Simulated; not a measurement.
# Current across vacuum gaps: Pd(111) / 4.0 Å vacuum / Pd(111) and others

Wanted: the decay constant and apparent barrier from a series of gaps about Pd(111) / 4.0 Å vacuum / Pd(111).

Program: an electronic-structure code. Level of theory: plane-wave DFT, PBE, PAW files; density and current solved under bias between two reservoirs (Landauer), atoms on ideal sites; PAW set soft_1. Results are calculated unless marked as measured.

## Step 1: The structure

The cell holds 22 atoms: 22 Pd. Its edges and angles: a = 2.751 Å, b = 2.751 Å, c = 62.916 Å, α = 90.0°, β = 90.0°, γ = 120.0°. It derives from Pd. Regions: left lead, 11 atoms (11 Pd); right lead, 11 atoms (11 Pd). Vacuum lies along c.

## Step 2: The sweep at 4.0 Å

The density is solved on a 8×8 mesh with one point along the slab's normal, since vacuum closes the cell; the transmission takes a finer 24×24 mesh, because tunnelling weighs small parts of the zone. The current is taken at 300 K, and the energy step of 0.036 eV resolves that Fermi function; the density is filled with the wider smearing of 0.1 eV, which the coarser mesh needs. The outer part of each lead acts as a reservoir.

File input.yaml:

```yaml
crystal:
  lattice:
    - [2.7505039575, 0.0, 0.0]
    - [-1.3752519787, 2.3820063004, 0.0]
    - [0.0, 0.0, 62.9155415419]
  atoms:
    - { symbol: Pd, position: [0.0, 0.0, 0.1112602678] }
    - { symbol: Pd, position: [0.3333333333, 0.6666666667, 0.1469553762] }
    - { symbol: Pd, position: [0.6666666667, 0.3333333333, 0.1826504846] }
    - { symbol: Pd, position: [0.0, 0.0, 0.2183455931] }
    - { symbol: Pd, position: [0.3333333333, 0.6666666667, 0.2540407015] }
    - { symbol: Pd, position: [0.6666666667, 0.3333333333, 0.2897358099] }
    - { symbol: Pd, position: [0.0, 0.0, 0.3254309184] }
    - { symbol: Pd, position: [0.3333333333, 0.6666666667, 0.3611260268] }
    - { symbol: Pd, position: [0.6666666667, 0.3333333333, 0.3968211352] }
    - { symbol: Pd, position: [0.0, 0.0, 0.4325162436] }
    - { symbol: Pd, position: [0.3333333333, 0.6666666667, 0.4682113521] }
    - { symbol: Pd, position: [0.0, 0.0, 0.5317886479] }
    - { symbol: Pd, position: [0.3333333333, 0.6666666667, 0.5674837564] }
    - { symbol: Pd, position: [0.6666666667, 0.3333333333, 0.6031788648] }
    - { symbol: Pd, position: [0.0, 0.0, 0.6388739732] }
    - { symbol: Pd, position: [0.3333333333, 0.6666666667, 0.6745690816] }
    - { symbol: Pd, position: [0.6666666667, 0.3333333333, 0.7102641901] }
    - { symbol: Pd, position: [0.0, 0.0, 0.7459592985] }
    - { symbol: Pd, position: [0.3333333333, 0.6666666667, 0.7816544069] }
    - { symbol: Pd, position: [0.6666666667, 0.3333333333, 0.8173495154] }
    - { symbol: Pd, position: [0.0, 0.0, 0.8530446238] }
    - { symbol: Pd, position: [0.3333333333, 0.6666666667, 0.8887397322] }
kpoints:
  mp_grid: { grid: [8, 8, 1] }
hamiltonian:
  xc: pbe
  pseudopotentials: { kind: paw, paw: { folder: soft_1 } }
scf:
  occupations: { method: fermi_dirac, width: 0.1 }
  max_iter: 80
output:
  current_voltage:
    leads: [[4, 5], [15, 16]]
    bias: [0.4, 0.8]
    kmesh: [24, 24]
    de: 0.036
    electrode_ends: [10, 11]
  write_potential: true
  write_density: true
  volumetric_format: npy
  elf: true
```

On the command line:

```console
dft run input.yaml --threads 4 --pin off --max-ram 15360MiB --backend cpu --events-out ev --progress --plain --runs-dir out
```

Numbers of over 12 decimals in the logs are rounded to 6 here.

The program printed:

```text
Engine: dft, aarch64-unknown-linux-gnu
Pseudopotentials: kind: paw
Pseudopotential: Pd, paw, valence charge 18, recommended cutoff 420 eV (normal), soft_1/Pd.paw
Functional definition: PBE
  parameter kappa = 0.804
  parameter beta = 0.066725
  exchange = pbe_x(kappa = kappa, mu = beta*pi^2/3)
  correlation = pbe_c(beta = beta)
Crystal: 22 atoms, lattice volume = 412.205 Å³
Basis set: ecut = 420 eV, 8053 PW (Γ)
Bands: 238, of which v1, the nominal top of the filled ones, is band 198 counted from 1 (197 counted from 0)
Symmetry: 12 space group operations
Space group: P-3m1 (ITA 164), of the structure as read, at distance tolerance 7.4e-5 Å
k-points: 10 of 64
Non-local potential: Pd, projectors of the file, l = 0: 2, l = 1: 2, l = 2: 2, l = 3: 1
PAW form: soft (Blöchl's): semilocal exchange-correlation on the pseudo side does not see the compensation charge
PAW one-centre angular grid: Pd, 590 points (default); XC on 64 Gauss nodes
Initial density: superposition of atomic densities (neutral atoms: chi_scale 0, normalization atom)
Initial wavefunctions: pseudopotential atomic-orbital guess
Functional: x = pbe(κ = 0.804, μ = 0.219515), c = pbe(β = 0.066725)
SCF iter   1: F=—  HF=-153422.548487 eV  |F-HF|=—  |Δ(HF+E_count)|=         —  Δρ=1.40e-1  dr2=1.17e2  ethr=3.10e-3  ⟨swp⟩=5.7  Hψ=9399  notcnv=0  defer=89
preconditioner: auto → LDOS  [metal: Δε(μ)=0.023 eV  Ē_g=7.661 eV  σ=0.100 eV  W_gap=0.06  n_scr=132 (ndim 8)  ℏωp=27.1 eV  f_vac=0.202  D(μ)=46.63/eV (n_scr^D=528)  β→1.0]
SCF iter   2: F=—  HF=-153428.078820 eV  |F-HF|=—  |Δ(HF+E_count)|=    5.53e0  Δρ=1.65e-1  dr2=9.81e1  ethr=3.10e-3  ⟨swp⟩=3.0  Hψ=6231  notcnv=0  defer=166
SCF iter   3: F=—  HF=-153402.179843 eV  |F-HF|=—  |Δ(HF+E_count)|=    2.59e1  Δρ=1.27e-2  dr2=9.12e-1  ethr=3.10e-3  ⟨swp⟩=2.2  Hψ=4923  notcnv=0  defer=235
SCF iter   4: F=—  HF=-153402.196433 eV  |F-HF|=—  |Δ(HF+E_count)|=   1.66e-2  Δρ=4.91e-3  dr2=3.75e-1  ethr=2.30e-4  ⟨swp⟩=2.9  Hψ=4195  notcnv=0  defer=202
SCF iter   5: F=—  HF=-153402.150426 eV  |F-HF|=—  |Δ(HF+E_count)|=   4.60e-2  Δρ=1.70e-3  dr2=3.67e-2  ethr=9.46e-5  ⟨swp⟩=2.2  Hψ=3296  notcnv=0  defer=202
SCF iter   6: F=—  HF=-153402.155294 eV  |F-HF|=—  |Δ(HF+E_count)|=   4.87e-3  Δρ=8.95e-4  dr2=7.11e-3  ethr=9.26e-6  ⟨swp⟩=2.1  Hψ=3287  notcnv=0  defer=202
SCF iter   7: F=—  HF=-153402.154384 eV  |F-HF|=—  |Δ(HF+E_count)|=   9.10e-4  Δρ=3.42e-4  dr2=1.79e-3  ethr=1.79e-6  ⟨swp⟩=2.1  Hψ=3266  notcnv=0  defer=202
SCF iter   8: F=—  HF=-153402.154364 eV  |F-HF|=—  |Δ(HF+E_count)|=   2.03e-5  Δρ=1.61e-4  dr2=2.81e-4  ethr=4.52e-7  ⟨swp⟩=2.0  Hψ=3128  notcnv=0  defer=202
SCF iter   9: F=—  HF=-153402.154368 eV  |F-HF|=—  |Δ(HF+E_count)|=   3.86e-6  Δρ=5.52e-5  dr2=9.39e-5  ethr=7.09e-8  ⟨swp⟩=1.7  Hψ=2714  notcnv=0  defer=202
SCF iter  10: F=—  HF=-153402.155000 eV  |F-HF|=—  |Δ(HF+E_count)|=   6.32e-4  Δρ=2.95e-5  dr2=1.26e-5  ethr=2.37e-8  ⟨swp⟩=1.4  Hψ=2390  notcnv=0  defer=202
SCF iter  11: F=—  HF=-153402.155000 eV  |F-HF|=—  |Δ(HF+E_count)|=   1.42e-7  Δρ=1.39e-5  dr2=2.75e-6  ethr=3.18e-9  ⟨swp⟩=1.7  Hψ=2512  notcnv=0  defer=202
SCF iter  12: F=—  HF=-153402.155000 eV  |F-HF|=—  |Δ(HF+E_count)|=   8.38e-9  Δρ=4.61e-6  dr2=4.24e-7  ethr=6.94e-10  ⟨swp⟩=1.8  Hψ=2687  notcnv=0  defer=202
SCF iter  13: F=-153402.155000 eV  HF=-153402.155000 eV  |F-HF|=6.37e-8  |Δ(HF+E_count)|=   1.05e-8  Δρ=2.42e-6  dr2=6.92e-8  ethr=2.53e-11  ⟨swp⟩=12.9  Hψ=9835  notcnv=0
SCF 1 converged in 13 iterations: F = -153402.155000 eV  dr2 = 6.92e-8
  greatest PAW one-centre occupation: 0.999 electrons in one spin orbital (limit 2), on the Pd atom at site 16 (counted from 0), in its partial waves of l = 0
bias +0 V, iteration  1: dr2 1.82e-1 eV, mean Fermi level 14.3955 eV
bias +0 V, iteration  2: dr2 4.11e-3 eV, mean Fermi level 14.3945 eV
bias +0 V, iteration  3: dr2 2.71e-3 eV, mean Fermi level 14.3962 eV
bias +0 V, iteration  4: dr2 2.45e-4 eV, mean Fermi level 14.3958 eV
bias +0 V, iteration  5: dr2 5.71e-5 eV, mean Fermi level 14.3960 eV
bias +0 V, iteration  6: dr2 6.07e-6 eV, mean Fermi level 14.3960 eV
bias +0 V, iteration  7: dr2 9.74e-7 eV, mean Fermi level 14.3960 eV
bias +0 V, iteration  8: dr2 2.51e-7 eV, mean Fermi level 14.3960 eV
bias +0 V, iteration  9: dr2 4.79e-8 eV, mean Fermi level 14.3960 eV
bias +0.4 V, iteration  1: dr2 1.44e3 eV, mean Fermi level 14.4263 eV
bias +0.4 V, iteration  2: dr2 2.56e2 eV, mean Fermi level 14.3921 eV
bias +0.4 V, iteration  3: dr2 5.85e-1 eV, mean Fermi level 14.4042 eV
bias +0.4 V, iteration  4: dr2 2.98e-1 eV, mean Fermi level 14.3970 eV
bias +0.4 V, iteration  5: dr2 1.09e-2 eV, mean Fermi level 14.3963 eV
bias +0.4 V, iteration  6: dr2 5.71e-4 eV, mean Fermi level 14.3961 eV
bias +0.4 V, iteration  7: dr2 2.25e-3 eV, mean Fermi level 14.3962 eV
bias +0.4 V, iteration  8: dr2 7.13e-4 eV, mean Fermi level 14.3962 eV
bias +0.4 V, iteration  9: dr2 2.48e-6 eV, mean Fermi level 14.3962 eV
bias +0.4 V, iteration 10: dr2 1.82e-6 eV, mean Fermi level 14.3962 eV
bias +0.4 V, iteration 11: dr2 7.20e-6 eV, mean Fermi level 14.3962 eV
bias +0.4 V, iteration 12: dr2 6.18e-7 eV, mean Fermi level 14.3962 eV
bias +0.4 V, iteration 13: dr2 4.73e-8 eV, mean Fermi level 14.3962 eV
bias +0.8 V, iteration  1: dr2 7.87e-2 eV, mean Fermi level 14.3982 eV
bias +0.8 V, iteration  2: dr2 9.30e-2 eV, mean Fermi level 14.3955 eV
bias +0.8 V, iteration  3: dr2 3.23e-2 eV, mean Fermi level 14.3956 eV
bias +0.8 V, iteration  4: dr2 1.34e-2 eV, mean Fermi level 14.3956 eV
bias +0.8 V, iteration  5: dr2 3.01e-3 eV, mean Fermi level 14.3955 eV
bias +0.8 V, iteration  6: dr2 1.64e-4 eV, mean Fermi level 14.3953 eV
bias +0.8 V, iteration  7: dr2 4.22e-4 eV, mean Fermi level 14.3959 eV
bias +0.8 V, iteration  8: dr2 1.71e-5 eV, mean Fermi level 14.3957 eV
bias +0.8 V, iteration  9: dr2 1.02e-5 eV, mean Fermi level 14.3956 eV
bias +0.8 V, iteration 10: dr2 1.41e-5 eV, mean Fermi level 14.3956 eV
bias +0.8 V, iteration 11: dr2 3.81e-6 eV, mean Fermi level 14.3956 eV
bias +0.8 V, iteration 12: dr2 2.07e-7 eV, mean Fermi level 14.3956 eV
bias +0.8 V, iteration 13: dr2 7.55e-7 eV, mean Fermi level 14.3956 eV
bias +0.8 V, iteration 14: dr2 5.92e-8 eV, mean Fermi level 14.3956 eV
transmission: 194 of 1891 steps passed
transmission: 380 of 1891 steps passed
[...]
transmission: 2013 of 2013 steps passed
WARN: The output density's exchange-correlation potential varies sharply where the density is thin. Do not read a vacuum level from v_tot or v_xc, or from such a field of the output density. On a cell that repeats whose density bears no net charge and no dipole along the vacuum's axis use v_es (v_loc + v_h of the components); under efield.dipole_correction with no amplitude use v_es + v_field, which holds any externa [...]
SCF converged after 13 iterations
Free energy (F): -153402.155000 eV
Harris-Foulkes:  -153402.155000 eV  (|F-HF|=6.37e-8)
Internal energy: -153400.775448 eV  (E = F + TS)
E sigma→0 (E₀):  -153401.465224 eV
Entropy (-TS):   -1.379552 eV (-62.707 meV/atom)
Fermi energy:    14.392144 eV
--- Per-component energies (eV) ---
  E_band       = -5139.748803
  E_kinetic    = 9874.167940
  E_local      = -738093.337877  (includes V_loc(G=0)·N_el)
  E_nonlocal   = 8157.026702
  E_hartree    = 364081.834873
  E_xc         = -3047.217648
  E_vxc        = -3853.594680  (∫ρ·V_xc dr)
  E_paw        = -83840.172110  (= ΣΔE_a)
  E_vpaw       = -9387.729294  (= ΣTr[D̂ρ^β])
  E_aug_tail   = 0.005306  (compensation charges beyond the density's cutoff)
  E_ewald      = 289466.917367
  E_smearing   = -1.379552  (= −TS)
  E_closure    = 0.000000  (closes the sum)
  Σ components = -153402.155000   (vs F -153402.155000, Δ=0.00e0)
--- Band table (eV; the first three rows and the last of 10) ---
  k-point 0: bands = [... 194 lower, 13.5722, 13.6460, 13.6460, 13.6475, 13.6475, 13.8536, 13.8872, 13.8872, ... 36 higher]
  k-point 1: bands = [... 194 lower, 13.3888, 13.4599, 13.4615, 13.5340, 13.6677, 13.6696, 13.6934, 13.8514, ... 36 higher]
  k-point 2: bands = [... 194 lower, 13.5962, 13.5977, 13.7198, 13.7218, 13.7913, 13.9273, 13.9282, 13.9308, ... 36 higher]
  k-point 9: bands = [... 194 lower, 14.3313, 14.3314, 14.3438, 14.3462, 19.2121, 19.2124, 19.2684, 19.2701, ... 36 higher]
--- Current–voltage curve ---
  leads      : [4, 5] from 7.00 to 29.46 and [15, 16] from 33.46 to 55.92 Å, reservoirs outside 21.29 and 41.62
  electrodes : end at 29.46 and 33.46 Å
  density    : 278 bands, filled at a thermal energy of 1.000e-1 eV; current at 300 K
  bias (V)   current (A)   every other point   every other energy   edges, levels   drop (V)   electrons moved   misfit (meV)   iterations
        +0      0.0000e0            0.0000e0             0.0000e0        0.0000e0     +0.000            0.00e0           24.4   9
      +0.4     6.6863e-6           6.7525e-6            6.7136e-6       2.4083e-8     +0.374           6.79e-3           25.5   13
      +0.8     1.3690e-5           1.3915e-5            1.3689e-5       1.2957e-8     +0.743           1.32e-2           26.6   14
  At 0 V the conductance is 1.6302e-5 S, 2.4882e14 S/m².
```

The job ended after 10 min (4 threads of Arm Neoverse V1, shared host; peak memory 3.6 GiB; 34 min of CPU time).

This step gave:

```yaml
free_energy: -153402.1550 eV
energy_at_zero_smearing: -153401.4652 eV
fermi_energy: 14.39 eV
conductance_at_0_v: 2.49e14 S/m²
conductance_at_0_v_per_cell: 0.2104 G₀
current_at_0p4_v: 6.69e-6 A
voltage_drop_at_0p4_v: 0.3736 V
current_at_0p8_v: 1.37e-5 A
voltage_drop_at_0p8_v: 0.7432 V
cell_area: 6.552 Å²
i_v_at_the_lowest_positive_bias_per_cell: 0.2157 G₀
```

Cell area 6.552 Å². Current through one cell, I against bias:

```tsv
bias (V)	current through one cell, I (μA)
0.000	0
0.400	6.69
0.800	13.7
```

Curves for up to five of the biases; the window between the two Fermi levels is ±V/2. Table of transmission per spin, zone mean by energy, zero at the mean Fermi level; read off at these points:

```tsv
energy (eV)	0 V	0.4 V	0.8 V
-0.684	-	-	0.312
-0.612	-	-	0.296
-0.540	-	-	0.316
-0.504	-	-	0.302
-0.432	-	0.323	0.270
-0.360	-	0.324	0.246
-0.288	0.358	0.309	0.240
-0.252	0.363	0.280	0.230
-0.216	0.341	0.266	0.236
-0.180	0.324	0.248	0.220
-0.108	0.290	0.230	0.210
-0.036	0.220	0.216	0.216
0.000	0.203	0.211	0.225
0.036	0.195	0.205	0.216
0.108	0.195	0.199	0.223
0.180	0.189	0.192	0.215
0.216	0.191	0.191	0.216
0.288	0.197	0.193	0.208
0.360	-	0.196	0.199
0.432	-	0.200	0.199
0.504	-	-	0.200
0.540	-	-	0.201
0.612	-	-	0.205
0.684	-	-	0.214
```

Table of open channels of the leads at 0 V, zone mean by energy, zero at the Fermi level:

```tsv
energy (eV)	channels left	channels right
-0.288	1.95	1.95
-0.252	1.96	1.96
-0.216	1.90	1.90
-0.180	1.90	1.90
-0.144	1.90	1.89
-0.108	1.78	1.78
-0.072	1.67	1.67
-0.036	1.37	1.37
0.000	1.25	1.25
0.036	1.09	1.09
0.072	1.09	1.09
0.108	0.908	0.908
0.144	0.856	0.856
0.180	0.908	0.908
0.216	0.679	0.679
0.252	0.580	0.580
0.288	0.502	0.502
```

The Hartree potential energy less that at 0 V, planar mean by z:

```tsv
z (Å)	0.4 V (eV)	0.8 V (eV)
0.0	-0.0026	-5.5e-4
2.5	0.0887	0.182
5.0	0.177	0.358
7.5	0.200	0.399
10.0	0.198	0.397
12.5	0.194	0.388
15.0	0.190	0.378
17.5	0.187	0.372
20.0	0.188	0.372
22.5	0.193	0.384
25.0	0.196	0.387
27.5	0.192	0.381
30.0	0.178	0.343
32.5	-0.155	-0.304
35.0	-0.182	-0.363
37.5	-0.188	-0.375
40.0	-0.192	-0.384
42.5	-0.194	-0.389
45.0	-0.193	-0.386
47.5	-0.192	-0.385
50.0	-0.194	-0.388
52.5	-0.197	-0.395
55.0	-0.200	-0.400
57.5	-0.189	-0.378
60.0	-0.109	-0.213
62.5	-0.0178	-0.0308
```

ELF in the ca plane at fractional y = 0.667, with atoms of Pd within 0.2 Å of it. It is the smooth field of the valence electrons, not physical close to the nuclei.

Ten even steps from '0' (0.00) to '9' (0.44), each cell a mean:
```
86445887544444445888544788644444443210000000
86445887544444445888544788644444443210000000
75444675445777544676544576544677643210000000
44334444447989744444433444446999963210000000
44333444459757854444333444447965984210000000
44333444459757854444333444447965984210000000
44334444448989844444433444446988963210000000
65444665445787544566444566544688743210000000
```
Columns run along c (16.0 Å, from fractional 0.71 to 0.97 of the cell), rows up along a (2.8 Å). Atoms in or near the plane, at fractional coordinates: Pd at (0.78, 0.33), Pd at (0.89, 0.33).

Valence density in the ca plane at fractional y = 0.667, with atoms of Pd within 0.2 Å of it. It is the smooth field of the valence electrons, not physical close to the nuclei.

Ten steps, logarithmic in the rise over the least value, from '0' (0 e/Å³) to '9' (14 e/Å³), each cell a mean:
```
54223554222222222455322455321222210000000000
54223554222222222455322455321222210000000000
43222343223454322344222344322355320000000000
22112222224787422222211222223688631000000000
21111122236999632221111122124899841000000000
21111222236999632221111122224899841000000000
22112222225787522222211222223688631000000000
43222343223454322343222344322355421000000000
```
Columns run along c (16.0 Å, from fractional 0.71 to 0.97 of the cell), rows up along a (2.8 Å). Atoms in or near the plane, at fractional coordinates: Pd at (0.78, 0.33), Pd at (0.89, 0.33).

Electrostatic potential energy in the ca plane at fractional y = 0.667, with atoms of Pd within 0.2 Å of it. With pseudopotentials it is smooth inside the atoms' cores, unlike the true potential.

Values in eV, 5 rows by 16 columns, each cell a mean:
```
  0   9  -5  15  13  15  -3   7   3   1  16  14  18  19  20  20
  6  12   4  13  -1  13   4  11   9   7  11   1  17  19  20  20
 15  17  15   5 -36   1  15  16  16  15  -6 -33  12  19  20  20
 16  17  16   3 -40  -2  16  17  17  16 -10 -37  10  19  20  20
 11  14   8  11 -13  10   9  13  11  10   6 -11  16  19  20  20
```
Columns run along c (16.0 Å, from fractional 0.71 to 0.97 of the cell; values clipped at the 3rd and 97th percentile), rows up along a (2.8 Å). Atoms in or near the plane, at fractional coordinates: Pd at (0.78, 0.33), Pd at (0.89, 0.33).

I/V at 0.4 V is 0.2157 G0 per cell.

By hand: at 0.8 V the transmission averages 0.220 per spin between −V/2 and V/2, so I ≈ G0 T V = 7.748×10⁻⁵ S × 0.220 × 0.8 V = 1.4e-5 A, against 1.4e-5 A from the program's sum.

[end of part 1 of 2]

[Logs are printed without paths, hosts, clocks, repeated set-up lines and the standing remarks that a program may print on its own settings, such as how far it seeks lower states.]

[Hosts, paths, dates, database ids (printed as entryN), source tags and the programs' standing remarks are cut or masked in the printed files.]
